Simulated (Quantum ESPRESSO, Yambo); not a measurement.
# HgIBr (1T monolayer (Janus)): G0W0 with Yambo, start to end, part 3 of 3

Aim: the G0W0 gap of HgIBr (1T monolayer (Janus)) on PBE, step by step.

Quantum ESPRESSO 7.5 and Yambo 5.3.0; PBE and many-body steps on it, plane waves. Known limits of the many-body steps: not at the basis limit; no spin-orbit coupling.

So far. Step 3 (Bands along the symmetry lines): The gap is 1.642 eV, −0.015 eV from the run before at this level. Step 4 (Empty states on the mesh, 6×6×1 mesh, 345 bands): On this mesh the gap is 1.642 eV.

### 6. Screening and self-energy, 6×6×1 mesh, 177 bands, screening to 108.8 eV

Now the one-shot GW correction: screening in the RPA, then the self-energy of the levels asked for.

This step: G0W0 on PBE, plane waves, norm-conserving pseudopotentials.

The input, gw2.in:

```
HF_and_locXC
gw0
dyson
ppa
em1d
rim_cut
rim_w
RandQpts= 3000000
RandGvec= 100 RL
CUTGeo= "slab z"
RandGvecW= 9 RL
EXXRLvcs= 76 Ry
VXCRLvcs= 304 Ry
Chimod= "HARTREE"
% BndsRnXp
 1 | 177 |
%
NGsBlkXp= 8 Ry
% LongDrXp
 1 | 1 | 0 |
%
% GbndRnge
 1 | 177 |
%
DysSolver= "n"
ExtendOut
PPAPntXp= 27.21138 eV
% QPkrange
 1 | 1 | 30 | 33 |
 4 | 4 | 30 | 33 |
%
```

Launch:

```
$ OMP_NUM_THREADS=1 mpirun -n 4 yambo -F gw2.in -J gw2 -C gw2 > gw2.log
```

The program printed:

```text
 Yambo, version 5.3.0

 [02] CORE Variables Setup
 =========================

  [... cell, symmetries and grids as in the set-up ...]

  [02.05] Energies & Occupations
  ==============================

  [X] === General ===
  [X] Electronic Temperature                        :  0.000000  0.000000 [eV K]
  [X] Bosonic    Temperature                        :  0.000000  0.000000 [eV K]
  [X] Finite Temperature mode                       : no
  [X] El. density                                   :  0.26245E+24 [cm-3]
  [X] Fermi Level                                   : -0.780570 [eV]

  [X] === Gaps and Widths ===
  [X] Conduction Band Min                           :  1.641968 [eV]
  [X] Valence Band Max                              :  0.000000 [eV]
  [X] Filled Bands                                  :  31
  [X] Empty Bands                                   :    32   345
  [X] Direct Gap                                    :  1.656566 [eV]
  [X] Direct Gap localized at k                     :  1
  [X] Indirect Gap                                  :  1.641968 [eV]
  [X] Indirect Gap between kpts                     :   1   4
  [X] Last valence band width                       :  0.490953 [eV]
  [X] 1st conduction band width                     :  0.559780 [eV]

 [03] Transferred momenta grid and indexing
 ==========================================

 IBZ Q-points                                      :   7
 BZ  Q-points                                      :   36

 K/Q-points units:
 rlu = crystal or reduced units; cc = cartesian coordinates; iku = interal k-units

 Q [1]          [rlu]:  0.000000  0.000000  0.000000
 Q [2]          [rlu]:  0.20172E-16  0.16667       0.0000
 Q [3]          [rlu]:  0.40344E-16  0.33333       0.0000
 Q [4]          [rlu]: -0.60516E-16 -0.50000       0.0000
 Q [5]          [rlu]:  0.166667  0.166667  0.000000
 Q [6]          [rlu]:  0.166667  0.333333  0.000000
 Q [7]          [rlu]:  0.333333  0.333333  0.000000

 [04] Coloumb potential Random Integration (RIM)
 ===============================================

 Performing RIM of v_slab

  [04.01] RIM initialization
  ==========================

  * Diagonal components only detected *

  8 x (sBL volume)        :  0.034577 [a.u.]
  sBZ random points       :  3000000
  Points outside the sBZ  :  24001124
  RL volume               :  0.155596 [a.u.]
  Integrated volume       :  0.155588 [a.u.]

  [04.02] RIM integrals
  =====================

  Gamma point sphere radius             :  0.035232 [a.u.]
  Points outside the sphere             :  2398760
  [Int_sBZ(q=0) 1/q^2]*(Vol_sBZ)^(-1/3) =:  7.416161
                                 should be <:  7.795600

  Summary of Coulomb integrals for non-metallic bands |Q|[au] RIM/Bare

  Q [1] 0.100000E-4 0.951327 * Q [2] 0.150050 0.966054
  Q [5] 0.259895 1.014281 * Q [3] 0.300101 1.017096
  Q [6] 0.396996 1.015519 * Q [4] 0.450151 1.013628
  Q [7] 0.519790 1.010763
  Non-periodic chartesian directions : none
  Optical renormalization            :  28.34589 [au]
  Polarizability dimension           : length

 [05] Coloumb potential CutOffslab
 =================================

 Cut directionsZ
 Slab Cutoff:Z
 Symmetry test passed : yes

 [06] Dipoles
 ============

  [06.01] Setup: observables and procedures
  =========================================

  [WARNING] [x,Vnl] slows the Dipoles computation. To neglect it rename the ns.kb_pp file

 [07] Dynamic Dielectric Matrix (PPA)
 ====================================

 [WR./gw2//ndb.pp]---------------------------------------------------------------
  Brillouin Zone Q/K grids (IBZ/BZ)                :    7   36    7   36
  RL vectors                                       :  20933 [WF]
  Coulomb cutoff potential                         : slab z
  Electronic Temperature                           :  0.000000 [K]
  Bosonic    Temperature                           :  0.000000 [K]
  PPA    diel. fun.  energies                      : Perdew, Burke & Ernzerhof(X)+Perdew, Burke & Ernzerhof(C)
  wavefunctions                                    : Perdew, Burke & Ernzerhof(X)+Perdew, Burke & Ernzerhof(C)
  Global Gauge                                     : length
  X matrix size                                    :   625
  X band range                                     :    1  177
  X e/h energy range                               : -1.000000 -1.000000 [eV]
  X Time ordering                                  : R
  X Hxc Kernel                                     : HARTREE
  X Drude frequency                                :  0.000000  0.000000
  X poles                                          :  100.0000 [o/o]
  RL vectors in the sum                            :  20933
  [r,Vnl] included                                 : yes
  Field direction                                  :  0.707107E-5  0.707107E-5   0.00000
  BZ energy Double Grid                            : no
  BZ energy DbGd points                            : 0
  BZ Q point size factor                           : -1.000000
  X Optical Averaged directions                    : none

 [08] Local Exchange-Correlation + Non-Local Fock
 ================================================

 [VXC] Plane waves :  142885
 [EXS] Plane waves :  17899

 QP @ state[ 1 ] K range:  1  1
 QP @ state[ 1 ] b range:   30   33
 QP @ state[ 2 ] K range:   4   4
 QP @ state[ 2 ] b range:   30   33

 [xc] Functional : Perdew, Burke & Ernzerhof(X)+Perdew, Burke & Ernzerhof(C)
 [xc] LIBXC used to calculate xc functional
  PP Number of Atomic Species                      :  3
  NLCC RL compoments                               :  142885
  PP Number of Atomic Species                      :  3
  NLCC RL compoments                               :  142885

 [xc] E_xc :  -48.08520 [Ha]
      E_xc :  -96.17040 [Ry]

  Local XC kind (lXC) : Perdew, Burke & Ernzerhof(X)+Perdew, Burke & Ernzerhof(C)
  Non-Local XC kind (nlXC) : Hartree-Fock

  Corrections @ K [1] :  [eV]
 <30|nlXC|30> = -17.70279 -0.37067E-17 <30|lXC|30> = -14.96392 -0.18882E-15
 <31|nlXC|31> = -17.70281 -0.65407E-18 <31|lXC|31> = -14.96392 -0.28323E-15
 <32|nlXC|32> = -10.22575 -0.28129E-17 <32|lXC|32> = -12.93476  0.000000
 <33|nlXC|33> = -5.389911  0.10724E-17 <33|lXC|33> = -9.068987  0.000000

  Corrections @ K [4] :  [eV]
 <30|nlXC|30> = -18.57402 -0.13804E-16 <30|lXC|30> = -14.88159 -0.47204E-16
 <31|nlXC|31> = -18.36651  0.11181E-16 <31|lXC|31> = -15.08969 -0.50745E-15
 <32|nlXC|32> = -10.32454 -0.29779E-17 <32|lXC|32> = -13.16993  0.47204E-16
 <33|nlXC|33> = -5.394329  0.14232E-17 <33|lXC|33> = -9.161292  0.59005E-16

 [09] Dyson equation: Newton solver
 ==================================

  [09.01] RIM-W interpolation
  ===========================

  [WARNING] RIM-W works only for 2D semiconductors with slab cutoff
  Found compatible q grid: 2D
  q_min[ 1 ]:  0.16667      0.21887E-11   0.0000     [rlu]
   0.166667  0.083333  0.000000 [iku]
  q_min[ 2 ]:  0.20172E-16  0.16667       0.0000     [rlu]
   0.20172E-16  0.16667       0.0000     [iku]
  G-vectors :   9
  G-vectors loaded:   61
  Number of interpolated frequencies:  2

  Evaluating coefficients q = 0
  Evaluating coefficients q = 0

  [09.02] RIM-W integrals
  =======================

  8 x (sBL volume)        :  0.034577 [a.u.]
  sBZ random points       :  3000000
  Points outside the sBZ  :  24001124
  RL volume               :  0.155596 [a.u.]
  Integrated volume       :  0.155588 [a.u.]

  [09.03] RIM integrals
  =====================

  Comparison between head Wc = W - v averages: < Wc > [au] RIM-W/RIM

   < -Wc [Q = 1] > 0.227676E-1 0.193395E-4 * < -Wc [Q = 2] > 0.004906 0.004768
   < -Wc [Q = 3] > 0.001026 0.001012 * < -Wc [Q = 4] > 0.364295E-3 0.360731E-3
   < -Wc [Q = 5] > 0.001458 0.001435 * < -Wc [Q = 6] > 0.512011E-3 0.507511E-3
   < -Wc [Q = 7] > 0.252236E-3 0.251026E-3

  Comparison between head Wc = W - v averages: < Wc > [au] RIM-W/RIM

   < -Wc [G = 1,G`=0] > 0.227676E-1 0.193395E-4 * < -Wc [G = 2,G`=0] >-0.001301 0.000000
   < -Wc [G = 3,G`=0] >-0.001301 0.000000 * < -Wc [G = 4,G`=0] >-0.264368E-4  0.00000
   < -Wc [G = 5,G`=0] >-0.264435E-4  0.00000 * < -Wc [G = 6,G`=0] > 0.114559E-3  0.00000
   < -Wc [G = 7,G`=0] > 0.114565E-3  0.00000 * < -Wc [G = 8,G`=0] >-0.132171E-4  0.00000
   < -Wc [G = 9,G`=0] >-0.132172E-4  0.00000

 [10] G0W0 (W PPA)
 =================

 [  GW  ] Bands range     :    1  177
 [GW/PPA] G damping       :  0.100000 [eV]

 QP @ state[ 1 ] K range:  1  1
 QP @ state[ 1 ] b range:   30   33
 QP @ state[ 2 ] K range:   4   4
 QP @ state[ 2 ] b range:   30   33

  Sc/G bands                                       :    1  177
  Sc/G damping                                     :  0.100000 ev
  Sc bands terminator                              : no
  Sx RL components                                 :  17899

  QP @ state[ 1 ] K range                          :  1  1
  QP @ state[ 1 ] b range                          :   30   33
  QP @ state[ 2 ] K range                          :   4   4
  QP @ state[ 2 ] b range                          :   30   33
  GF energies kind                                 : Perdew, Burke & Ernzerhof(X)+Perdew, Burke & Ernzerhof(C)
  GF WF`s kind                                     : Perdew, Burke & Ernzerhof(X)+Perdew, Burke & Ernzerhof(C)
  Xs energies kind                                 : Perdew, Burke & Ernzerhof(X)+Perdew, Burke & Ernzerhof(C)
  Xs WF`s kind                                     : Perdew, Burke & Ernzerhof(X)+Perdew, Burke & Ernzerhof(C)

 [14] Game Over & Game summary
```

Numbers from this step:

```
G0W0 gap on the points computed              : 3.042 eV
starting gap on the mesh                     : 1.642 eV
k of the valence top                         : 0, 0, 0
k of the conduction bottom                   : 0, 0, 0
least direct G0W0 gap on the computed points : 3.042 eV
Z at the valence top                         : 0.7856
Z at the conduction bottom                   : 0.8111
```

The gap on the mesh goes from 1.64 eV to 3.04 eV, a correction of +1.40 eV.

Limits: finite bands, cutoff and mesh; no spin-orbit coupling. v1 is the top filled band, c1 the lowest empty one. Levels before and after the correction, in eV, zero at the valence-band top of each column:

```tsv
	conduction bottom	valence top
Kohn-Sham	1.64	0.00
G0W0	3.04	0.00
```

```tsv
	level	energy (eV)
Kohn-Sham	Γ v2-v1	0.000
Kohn-Sham	Γ c1	1.657
Kohn-Sham	Γ c2	4.552
G0W0	Γ v2-v1	0.000
G0W0	Γ c1	3.042
G0W0	Γ c2	5.872
```

### 7. Where the time went

Times are wall times on the hardware named with each run, good to a factor of about two.

```tsv
step	time	memory (GiB)
ground state	47 s	0.86
bands along the symmetry lines	24 s	0.71
empty states on the mesh	4 min	2.4
```

### 8. Results

```yaml
pbe_gap: 1.64 eV, indirect (only 15 meV under the direct gap)
g0w0_gap_on_the_mesh: 3.04 eV
gw_settings: 6×6×1 mesh, 177 bands, screening to 108.8 eV, Godby-Needs plasmon pole
known_limits: not at the basis limit; no spin-orbit coupling
```

What this shows: G0W0 moves the gap on the mesh from 1.64 eV to 3.04 eV (+1.40 eV), with Z of 0.79 and 0.81 at the edges. Only 2 of the mesh's irreducible points were corrected, so a valley elsewhere could overtake. The dearest step here is «screening and self-energy». Bands and cutoff are finite, so the gap is not at the basis limit. The miss can reach some tenths of an eV and take either sign; the mesh is an error of its own. In the G0W0 run levels were corrected at 2 k points alone, so a gap called «on the mesh» is the least over those, and an edge elsewhere would be missed. The many-body steps are scalar-relativistic: spin-orbit coupling is not in them.

[Paths, hosts, dates, memory and timing lines, banners, echoed tables and standing remarks are left out of the program output.]

[Logs are printed without paths, hosts, clocks, repeated set-up lines and the standing remarks that a program may print on its own settings, such as how far it seeks lower states.]

[Runs of the session that timed out or met a known fault of the program may be left out.]

[Hosts, paths, dates, database ids (printed as entryN), source tags and the programs' standing remarks are cut or masked in the printed files.]
